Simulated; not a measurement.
# Simulated STM of Hf2NF2 MXene, 2 layers, AA

Aim: Tersoff-Hamann images and vacuum spectra of Hf2NF2 MXene, 2 layers, AA.

Program: an electronic-structure code. Level of theory: plane-wave DFT, LDA, built-in PAW, in the first sound run; inputs show where later runs differ. Results are calculated unless marked as measured.

### 1. Starting point

The cell holds 10 atoms: 4 F, 4 Hf and 2 N. Its edges and angles: a = 3.217 Å, b = 3.217 Å, c = 55.168 Å, α = 90.0°, β = 90.0°, γ = 120.0°. Vacuum lies along c.

### 2. Relaxing the slab

The starting cell is a guess, so the in-plane lattice and the atoms are relaxed first, with the slab cut off from its images along the normal.

input.yaml

```yaml
crystal:
  lattice:
    - [3.2175, 0.0, 0.0]
    - [-1.60875, 2.7864367367, 0.0]
    - [0.0, 0.0, 55.1681591148]
  atoms:
    - { symbol: F, position: [0.3333333333, 0.6666666667, 0.3906238734] }
    - { symbol: Hf, position: [0.6666666667, 0.3333333333, 0.4100644351], spin: 1.0 }
    - { symbol: "N", position: [0.0, 0.0, 0.4330766181] }
    - { symbol: Hf, position: [0.3333333333, 0.6666666667, 0.4560888012], spin: 1.0 }
    - { symbol: F, position: [0.6666666667, 0.3333333333, 0.4755293629] }
    - { symbol: F, position: [0.3333333333, 0.6666666667, 0.5244706371] }
    - { symbol: Hf, position: [0.6666666667, 0.3333333333, 0.5439111988], spin: -1.0 }
    - { symbol: "N", position: [0.0, 0.0, 0.5669233819] }
    - { symbol: Hf, position: [0.3333333333, 0.6666666667, 0.5899355649], spin: -1.0 }
    - { symbol: F, position: [0.6666666667, 0.3333333333, 0.6093761266] }
  periodic: [true, true, false]
magnetization:
  spin_polarized: true
kpoints:
  mp_grid: { grid: [10, 10, 1] }
hamiltonian:
  xc: lda
scf:
  occupations: { method: fermi_dirac, width: 0.05 }
  convergence: { dr2_threshold: 1.0e-09 }
relax:
  f_tol: 0.015
  max_steps: 90
  cell: {}
output:
  write_potential: true
  write_density: true
  volumetric_format: npy
```

Started as:

```bash
$ dft run input.yaml --threads 4 --pin off --max-ram 6144MiB --backend cpu --events-out ev --progress --plain --runs-dir out
```

Numbers of over 12 decimals in the logs are rounded to 6 here.

The log of the run:

```text
Warning: relax.cell: scf.convergence.dr2_threshold = 1e-9 eV is looser than the 2.05337271509e-10 eV advised for a relaxation that steers and ends on the stress (1e-10 eV for each atom of the cell: 10, times the square of relax.cell.stress_2d_tol = 0.05 N/m over 22.1 Å (the atoms' height at the walk's start and 5 Å past either face), 2.266e-2 GPa, over a crystal's default 0.05). What an SCF threshold leaves in a stress goes as its square root, and in the free energy as the threshold itself, and one threshold admits the most on a small cell: [figures from the program's tests cut] Set scf.convergence.dr2_threshold to 2.05337271509e-10 eV or tighter. [rest of the remark cut]
Engine: dft, aarch64-unknown-linux-gnu
Pseudopotentials: kind: paw
Pseudopotential: F, paw, valence charge 7, recommended cutoff 420 eV (normal), F.paw
Pseudopotential: Hf, paw, valence charge 26, recommended cutoff 420 eV (normal), Hf.paw
Pseudopotential: N, paw, valence charge 5, recommended cutoff 420 eV (normal), N.paw
Functional definition: SPW92
  exchange = slater_x
  correlation = pw_c
Crystal: 10 atoms, lattice volume = 494.602 Å³
Basis set: ecut = 420 eV, 9845 PW (Γ)
Bands: 88, of which v1, the nominal top of the filled ones, is band 71 counted from 1 (70 counted from 0)
Symmetry: 6 space group operations
Space group: P3m1 (ITA 156), of the structure as read, at distance tolerance 7.9e-5 Å
Magnetic group: BNS 164.87 (UNI 1317), of the structure as read, at distance tolerance 7.9e-5 Å
k-points: 14 of 100 (time reversal used)
Non-local potential: F, projectors of the file, l = 0: 2, l = 1: 2, l = 2: 1
Non-local potential: Hf, projectors of the file, l = 0: 3, l = 1: 2, l = 2: 2, l = 3: 3
Non-local potential: N, projectors of the file, l = 0: 2, l = 1: 2, l = 2: 1
PAW form: soft (Blöchl's): semilocal exchange-correlation on the pseudo side does not see the compensation charge
PAW frozen core: F, regenerated for the run's functional, and the local potential with it (the file was generated under x = pbe(κ = 0.804, μ = 0.219515), c = pbe(β = 0.066725))
PAW frozen core: Hf, regenerated for the run's functional, and the local potential with it (the file was generated under x = pbe(κ = 0.804, μ = 0.219515), c = pbe(β = 0.066725))
PAW frozen core: N, regenerated for the run's functional, and the local potential with it (the file was generated under x = pbe(κ = 0.804, μ = 0.219515), c = pbe(β = 0.066725))
PAW one-centre angular grid: F, 110 points (default); XC on 64 Gauss nodes
PAW one-centre angular grid: Hf, 590 points (default); XC on 64 Gauss nodes
PAW one-centre angular grid: N, 110 points (default); XC on 64 Gauss nodes
Initial density: superposition of atomic densities (neutral atoms: chi_scale 0, normalization atom)
Starting moments: Σ|m| = 4 μB on 4 of 10 sites
Starting magnetic order: antiferromagnet; an inversion exchanges its spin sublattices: spin-degenerate at every k-point
Initial wavefunctions: pseudopotential atomic-orbital guess
Functional: x = slater, c = lda
SCF iter   1: F=—  HF=-65848.870121 eV  |F-HF|=—  |Δ(HF+E_count)|=         —  Δρ=3.01e-2 (↑3.01e-2 ↓3.01e-2)  dr2=3.09e1  dr2_m=2.76e-1  M=-0.000 μB ∫|m|=1.220 μB  β_m=0.30  ethr=3.10e-3  ⟨swp⟩=9.8  Hψ=13849  notcnv=0  defer=103
Mixer restart at iter 1: flushing history
preconditioner: auto → LDOS  [metal: Δε(μ)=0.039 eV  Ē_g=18.778 eV  σ=0.050 eV  W_gap=0.19  n_scr=38 (ndim 8)  ℏωp=19.3 eV  f_vac=0.732  D(μ)=3.23/eV (n_scr^D=18)]
spin=Collinear: LDOS preconditioning applied to the charge; magnetization (m = ρ↑ − ρ↓) channel mixes plain (no charge-response kernel on spin).
SCF iter   2: F=—  HF=-65844.170868 eV  |F-HF|=—  |Δ(HF+E_count)|=    4.70e0  Δρ=1.81e-2 (↑1.80e-2 ↓1.81e-2)  dr2=1.21e1  dr2_m=1.57e-1  M=-0.000 μB ∫|m|=1.026 μB  β_m=0.52  ethr=3.10e-3  ⟨swp⟩=3.8  Hψ=4950  notcnv=0  defer=182
SCF iter   3: F=—  HF=-65841.612996 eV  |F-HF|=—  |Δ(HF+E_count)|=    2.56e0  Δρ=3.86e-3 (↑3.86e-3 ↓3.86e-3)  dr2=2.31e-1  dr2_m=1.65e-2  M=-0.000 μB ∫|m|=0.588 μB  β_m=0.58  ethr=3.10e-3  ⟨swp⟩=5.0  Hψ=5943  notcnv=0  defer=182
SCF iter   4: F=—  HF=-65841.689196 eV  |F-HF|=—  |Δ(HF+E_count)|=         —  Δρ=2.19e-3 (↑2.19e-3 ↓2.19e-3)  dr2=2.57e-2  dr2_m=1.15e-2  M=-0.000 μB ∫|m|=0.181 μB  β_m=0.58  ethr=1.63e-4  ⟨swp⟩=3.8  Hψ=6153  notcnv=0  defer=172
SCF iter   5: F=—  HF=-65841.692433 eV  |F-HF|=—  |Δ(HF+E_count)|=   3.24e-3  Δρ=9.54e-4 (↑9.54e-4 ↓9.54e-4)  dr2=5.15e-3  dr2_m=2.87e-3  M=-0.000 μB ∫|m|=0.101 μB  β_m=0.79  ethr=1.81e-5  ⟨swp⟩=3.9  Hψ=6360  notcnv=0  defer=172
SCF iter   6: F=—  HF=-65841.696224 eV  |F-HF|=—  |Δ(HF+E_count)|=   3.79e-3  Δρ=2.55e-4 (↑2.54e-4 ↓2.55e-4)  dr2=1.75e-3  dr2_m=6.84e-5  M=-0.000 μB ∫|m|=0.020 μB  β_m=0.62  ethr=3.63e-6  ⟨swp⟩=3.5  Hψ=5760  notcnv=0  defer=172
SCF iter   7: F=—  HF=-65841.695008 eV  |F-HF|=—  |Δ(HF+E_count)|=   1.22e-3  Δρ=9.90e-5 (↑9.90e-5 ↓9.89e-5)  dr2=6.27e-4  dr2_m=1.96e-5  M=-0.000 μB ∫|m|=0.012 μB  β_m=0.80  ethr=1.24e-6  ⟨swp⟩=3.1  Hψ=5619  notcnv=0  defer=172
SCF iter   8: F=—  HF=-65841.695054 eV  |F-HF|=—  |Δ(HF+E_count)|=   4.60e-5  Δρ=3.71e-5 (↑3.47e-5 ↓3.71e-5)  dr2=9.87e-5  dr2_m=3.04e-7  M=0.000 μB ∫|m|=0.001 μB  β_m=0.80  ethr=4.42e-7  ⟨swp⟩=3.5  Hψ=4988  notcnv=0  defer=172
SCF iter   9: F=—  HF=-65841.695055 eV  |F-HF|=—  |Δ(HF+E_count)|=   1.23e-6  Δρ=1.83e-5 (↑1.83e-5 ↓1.83e-5)  dr2=1.65e-5  dr2_m=5.23e-7  M=0.000 μB ∫|m|=0.001 μB  β_m=0.81  ethr=6.95e-8  ⟨swp⟩=3.7  Hψ=5705  notcnv=0  defer=172
SCF iter  10: F=—  HF=-65841.695056 eV  |F-HF|=—  |Δ(HF+E_count)|=   9.54e-7  Δρ=7.75e-6 (↑7.12e-6 ↓7.75e-6)  dr2=4.35e-6  dr2_m=1.17e-7  M=0.000 μB ∫|m|=0.001 μB  β_m=0.81  ethr=1.16e-8  ⟨swp⟩=3.6  Hψ=5784  notcnv=0  defer=172
SCF iter  11: F=—  HF=-65841.695056 eV  |F-HF|=—  |Δ(HF+E_count)|=   2.04e-8  Δρ=4.16e-6 (↑4.16e-6 ↓4.15e-6)  dr2=6.92e-7  dr2_m=2.16e-8  M=0.000 μB ∫|m|=0.000 μB  β_m=0.66  ethr=3.07e-9  ⟨swp⟩=3.0  Hψ=5045  notcnv=0  defer=172
SCF iter  12: F=—  HF=-65841.695056 eV  |F-HF|=—  |Δ(HF+E_count)|=   2.36e-7  Δρ=1.80e-6 (↑1.77e-6 ↓1.80e-6)  dr2=5.68e-8  dr2_m=8.32e-9  M=0.000 μB ∫|m|=0.000 μB  β_m=0.67  ethr=4.87e-10  ⟨swp⟩=3.2  Hψ=5787  notcnv=0  defer=172
SCF iter  13: F=—  HF=-65841.695056 eV  |F-HF|=—  |Δ(HF+E_count)|=   2.45e-8  Δρ=6.57e-7 (↑6.57e-7 ↓6.28e-7)  dr2=3.90e-9  dr2_m=1.32e-9  M=0.000 μB ∫|m|=0.000 μB  β_m=0.73  ethr=4.00e-11  ⟨swp⟩=3.8  Hψ=6377  notcnv=0  defer=172
[...]
eigensolver tolerance schedule: the retry pair's looser diagonalisation over-reported the residual by 17064.72 of it (diagonalisation noise at an unbounded share of the residual, at the tolerance the schedule requests for it); recorded, not acted on — ethr = c·dr2/N_el stays at c = 1.0e-1
preconditioner: auto → Resta (q_TF=auto, 2.220 Å⁻¹)  ε∞=2.1  [insulator: Δε(μ)=0.194 eV  Ē_g=18.581 eV  σ=0.050 eV  W_gap=0.74  n_scr=38 (ndim 8)  ℏωp=19.4 eV  f_vac=0.751  D(μ)=0.54/eV (n_scr^D=6)  ε∞_Penn≈2.1  vacuum switching on, ρ_ref=2.5e-2 e/Å³]
spin=Collinear: Resta preconditioning applied to the charge; magnetization (m = ρ↑ − ρ↓) channel mixes plain (no charge-response kernel on spin).
SCF iter   2: F=—  HF=-65843.547947 eV  |F-HF|=—  |Δ(HF+E_count)|=   4.25e-4  Δρ=1.27e-6 (↑1.27e-6 ↓1.27e-6)  dr2=2.11e-8  dr2_m=8.88e-13  M=-0.000 μB ∫|m|=0.000 μB  β_m=0.30  ethr=1.35e-11  ⟨swp⟩=7.9  Hψ=14424  notcnv=0
SCF iter   3: F=—  HF=-65843.547947 eV  |F-HF|=—  |Δ(HF+E_count)|=   4.60e-9  Δρ=6.24e-7 (↑6.23e-7 ↓6.24e-7)  dr2=3.78e-9  dr2_m=1.32e-12  M=-0.000 μB ∫|m|=0.000 μB  β_m=0.65  ethr=1.35e-11  ⟨swp⟩=3.3  Hψ=4730  notcnv=0
SCF iter   4: F=—  HF=-65843.547947 eV  |F-HF|=—  |Δ(HF+E_count)|=  2.91e-11  Δρ=3.32e-7 (↑3.31e-7 ↓3.32e-7)  dr2=9.18e-9  dr2_m=3.30e-13  M=-0.000 μB ∫|m|=0.000 μB  β_m=0.64  ethr=2.66e-12  ⟨swp⟩=3.4  Hψ=5774  notcnv=0
SCF iter   5: F=—  HF=-65843.547947 eV  |F-HF|=—  |Δ(HF+E_count)|=  1.46e-10  Δρ=1.98e-7 (↑1.98e-7 ↓1.98e-7)  dr2=1.57e-8  dr2_m=1.31e-13  M=-0.000 μB ∫|m|=0.000 μB  β_m=0.44  ethr=2.66e-12  ⟨swp⟩=2.6  Hψ=3703  notcnv=0  recentre
SCF iter   6: F=—  HF=-65843.547947 eV  |F-HF|=—  |Δ(HF+E_count)|=   1.51e-9  Δρ=7.80e-8 (↑7.77e-8 ↓7.80e-8)  dr2=4.38e-10  dr2_m=6.32e-14  M=-0.000 μB ∫|m|=0.000 μB  β_m=0.48  ethr=2.66e-12  ⟨swp⟩=2.9  Hψ=3396  notcnv=0
SCF iter   7: F=-65843.547947 eV  HF=-65843.547947 eV  |F-HF|=6.98e-10  |Δ(HF+E_count)|=  8.44e-10  Δρ=4.90e-8 (↑4.90e-8 ↓4.86e-8)  dr2=5.88e-11  dr2_m=5.85e-15  M=0.000 μB ∫|m|=0.000 μB  ethr=1.00e-12  ⟨swp⟩=16.1  Hψ=24629  notcnv=0
the starting moments were not kept: the SCF closed with an absolute magnetisation of 5.5e-8 μB, where they sum to 4 μB in size (4 sites). That is at most 0.1 of that sum. Measured as dr2_m measures the in/out step, that magnetisation stands 2.7e-16 eV from none, at or under the dr2_threshold of 1.0e-9 eV: it is no larger than a step whose dr2_m would equal this threshold.
SCF 11 converged in 7 iterations: F = -65843.547947 eV  dr2 = 5.88e-11
relax step  11: F+E_penalty+E_count = -65843.54794716 eV  Δ(F+E_penalty+E_count) = +1.916e-4 eV  max|allowed force component| = 1.147e-3 eV/Å  Δτ_max = 0.0000 Å  P = -0.003 N/m  Ω = 488.875 Å³  fix = [c, alpha, beta]  reactions: c -0.000 N/m  stress off target by 3.09e-3 N/m on what of the cell is left free  SCF on the basis re-selected at this cell (its energy is not comparable with the rows above)  (7 SCF iters)
basis re-selected at this cell: Δ(F+E_penalty+E_count) = +1.916e-4 eV, ΔP = -0.003 N/m vs the last step (what re-selecting the basis moved, of the pressure what is left beyond the Pulay correction that the steps carried, after the strain that the cell walked since its last selection, with what the two solves' SCF thresholds leave and, on support functions, any second-order correction that the steps lacked; it is no m [...]
WARN: The output density's exchange-correlation potential varies sharply where the density is thin. Do not read a vacuum level from v_tot or v_xc, or from such a field of the output density. On a cell that repeats whose density bears no net charge and no dipole along the vacuum's axis use v_es (v_loc + v_h of the components); under efield.dipole_correction with no amplitude use v_es + v_field, which holds any externa [...]
SCF converged after 7 iterations
Magnetization: 0.0000 μB (71.0000 up, 71.0000 down)
Absolute magnetization: 0.0000 μB (∫|ρ↑−ρ↓|, with the PAW one-centre terms)
Spin contamination: 0.0000 ħ² per cell (⟨S²⟩ above its minimum at these occupations)
Per-site moments (μB) at R_I (Å): [(1.9324749007941326e-9, 0.931316), (-2.0190809575696004e-9, 0.893375), (6.142404761612424e-9, 0.893375), (-2.6673716278160002e-11, 0.893854), (7.765653743851257e-10, 0.929315), (9.299095239591124e-10, 0.929315), (-8.851971479688494e-10, 0.893854), (-5.899570423044451e-9, 0.893375), (2.404113048212651e-9, 0.893375), (-1.310578716046066e-9, 0.931316)]
Free energy (F): -65843.547947 eV
Harris-Foulkes:  -65843.547947 eV  (|F-HF|=6.98e-10)
Internal energy: -65843.541681 eV  (E = F + TS)
E sigma→0 (E₀):  -65843.544814 eV
Entropy (-TS):   -0.006266 eV (-0.627 meV/atom)
Fermi energy:    -3.244487 eV
--- Per-component energies (eV) ---
  E_band       = -3030.739802
  E_kinetic    = 2800.400740
  E_local      = -1982958.589638  (includes V_loc(G=0)·N_el)
  E_nonlocal   = -4532.839584
  E_hartree    = 988967.876980
  E_xc         = -1627.131634
  E_vxc        = -1630.813242  (∫ρ·V_xc dr)
  E_paw        = -27728.294486  (= ΣΔE_a)
  E_vpaw       = 5355.341611  (= ΣTr[D̂ρ^β])
  E_aug_tail   = 0.008299  (compensation charges beyond the density's cutoff)
  E_ewald      = 959224.585577
  E_core_change = 10.442065  (= ΣΔE_core)
  E_smearing   = -0.006266  (= −TS)
  E_closure    = -0.000000  (closes the sum)
  Σ components = -65843.547947   (vs F -65843.547947, Δ=0.00e0)
--- Forces (eV/Å), atoms counted from 1 ---
  atom   1  F      0.00000000     0.00000000    -0.00007060
  atom   2  Hf     0.00000000    -0.00000000    -0.00114516
  atom   3  N      0.00000000     0.00000000     0.00074449
  atom   4  Hf     0.00000000     0.00000000    -0.00047205
  atom   5  F     -0.00000000    -0.00000000    -0.00065112
  atom   6  F      0.00000000     0.00000000     0.00065014
  atom   7  Hf    -0.00000000    -0.00000000     0.00047360
  atom   8  N      0.00000000    -0.00000000    -0.00074472
  atom   9  Hf     0.00000000     0.00000000     0.00114691
  atom  10  F      0.00000000     0.00000000     0.00006616
  max |Σ_I F_I| component: 2.34e-6 eV/Å
--- 2D stress c σ (N/m, compression-positive) ---
       -0.003090       0.000000      -0.000000
       -0.000000      -0.003090      -0.000000
       -0.000000      -0.000000      -0.000000
  P = ½ c Tr σ = -0.0031 N/m
--- Band table (eV; the first three rows and the last of 28) ---
  k-point 0 ↑: bands = [... 67 lower, -9.2038, -3.9084, -3.9084, -3.8921, -3.8921, -3.3288, -3.1352, -2.8305, ... 13 higher]
  k-point 1 ↑: bands = [... 67 lower, -9.2519, -4.3702, -4.3410, -3.6678, -3.6495, -3.0684, -2.9770, -2.8289, ... 13 higher]
  k-point 2 ↑: bands = [... 67 lower, -9.3281, -5.1516, -5.1084, -2.9961, -2.9903, -2.9709, -2.9620, -2.2800, ... 13 higher]
  k-point 13 ↓: bands = [... 67 lower, -9.4225, -3.9359, -3.8452, -3.8132, -3.7944, -2.4556, -2.3475, -0.9091, ... 13 higher]
  the weakly bound empty levels are not read free of the cell's end (no_gap_told)
--- Relaxed structure (9 steps of the walk, 8 accepted, 2 SCFs on fresh bases) ---
  F+E_penalty+E_count = -65843.54794716 eV   max|allowed force component| = 1.147e-3 eV/Å   (the final SCF, on the basis selected at the relaxed cell)
  cell:  # Å, volume = 488.8750 Å³
    - [3.198817, -1.3828437396041706e-18, 0]
    - [-1.599408, 2.770257, 0]
    - [0, 0, 55.1681591148]
  atoms:
    - { symbol: F, position: [0.333333, 0.666667, 0.394356] }
    - { symbol: Hf, position: [0.666667, 0.333333, 0.417896] }
    - { symbol: N, position: [-6.758014349939652e-18, 0, 0.438402] }
    - { symbol: Hf, position: [0.333333, 0.666667, 0.458947] }
    - { symbol: F, position: [0.666667, 0.333333, 0.482334] }
    - { symbol: F, position: [0.333333, 0.666667, 0.517666] }
    - { symbol: Hf, position: [0.666667, 0.333333, 0.541053] }
    - { symbol: N, position: [6.758016581101395e-18, 0, 0.561598] }
    - { symbol: Hf, position: [0.333333, 0.666667, 0.582104] }
    - { symbol: F, position: [0.666667, 0.333333, 0.605644] }
```

Elapsed: 11 min, on 4 threads of Arm Neoverse V1, shared host; peak memory 1.8 GiB; 41 min of CPU time.

Relaxation path:

| step | energy less that of the first step (eV) | largest force component (eV/Å) | volume (Å³) |
| --- | --- | --- | --- |
| 1 | 0.0000 | 4.5281 | 494.60 |
| 2 | -1.6530 | 1.3524 | 488.16 |
| 3 | -1.8022 | 0.5053 | 481.00 |
| 4 | -1.8493 | 0.1859 | 484.40 |
| 5 | -1.8537 | 0.1422 | 491.00 |
| 6 | -1.8598 | 0.0067 | 488.77 |
| 7 | -1.8596 | 0.0045 | 489.01 |
| 8* | -1.8529 | 0.0045 | 489.01 |
| 9 | -1.8532 | 0.0093 | 488.76 |
| 10 | -1.8531 | 0.0011 | 488.88 |
| 11* | -1.8529 | 0.0011 | 488.88 |

Relaxation steps marked * repeat the geometry before them on a plane-wave basis chosen anew for their cell, so energy and pressure can jump there. Relaxation step 9 was tried and not accepted.

Forces are held to the 6 operations that the run works with; a distortion that breaks them can't arise in this run.

| cell as run | before | after | change |
| --- | --- | --- | --- |
| a (Å) | 3.217 | 3.199 | -0.6 % |
| b (Å) | 3.217 | 3.199 | -0.6 % |

The atoms that moved most (Å, along periodic axes as changes of fractional coordinates times the final cell, across vacuum about the mean position):

| atom | dx | dy | dz | length |
| --- | --- | --- | --- | --- |
| Hf2 | 0.000 | 0.000 | 0.432 | 0.432 |
| Hf9 | 0.000 | 0.000 | -0.432 | 0.432 |
| F6 | 0.000 | 0.000 | -0.375 | 0.375 |
| F5 | 0.000 | 0.000 | 0.375 | 0.375 |
| N8 | 0.000 | 0.000 | -0.294 | 0.294 |
| N3 | 0.000 | 0.000 | 0.294 | 0.294 |
| F1 | 0.000 | 0.000 | 0.206 | 0.206 |
| F10 | 0.000 | 0.000 | -0.206 | 0.206 |

The relaxed structure:

```cif
data_structure
_symmetry_space_group_name_H-M 'P 1'
_symmetry_Int_Tables_number 1
_cell_length_a 3.1988
_cell_length_b 3.1988
_cell_length_c 55.1682
_cell_angle_alpha 90.000
_cell_angle_beta 90.000
_cell_angle_gamma 120.000
_cell_volume 488.87
loop_
_atom_site_label
_atom_site_type_symbol
_atom_site_fract_x
_atom_site_fract_y
_atom_site_fract_z
_atom_site_occupancy
F1 F 0.33333 0.66667 0.39436 1
Hf2 Hf 0.66667 0.33333 0.41790 1
N3 N 0.00000 0.00000 0.43840 1
Hf4 Hf 0.33333 0.66667 0.45895 1
F5 F 0.66667 0.33333 0.48233 1
F6 F 0.33333 0.66667 0.51767 1
Hf7 Hf 0.66667 0.33333 0.54105 1
N8 N 0.00000 0.00000 0.56160 1
Hf9 Hf 0.33333 0.66667 0.58210 1
F10 F 0.66667 0.33333 0.60564 1
```

This step gave:

```
energy at zero smearing : -65843.5448 eV
```

The lattice constant a goes from 3.217 to 3.199 Å.

(Part 1 of 3 ends here.)

[Logs are printed without paths, hosts, clocks, repeated set-up lines and the standing remarks that a program may print on its own settings, such as how far it seeks lower states.]

[Hosts, paths, dates, database ids (printed as entryN), source tags and the programs' standing remarks are cut or masked in the printed files.]
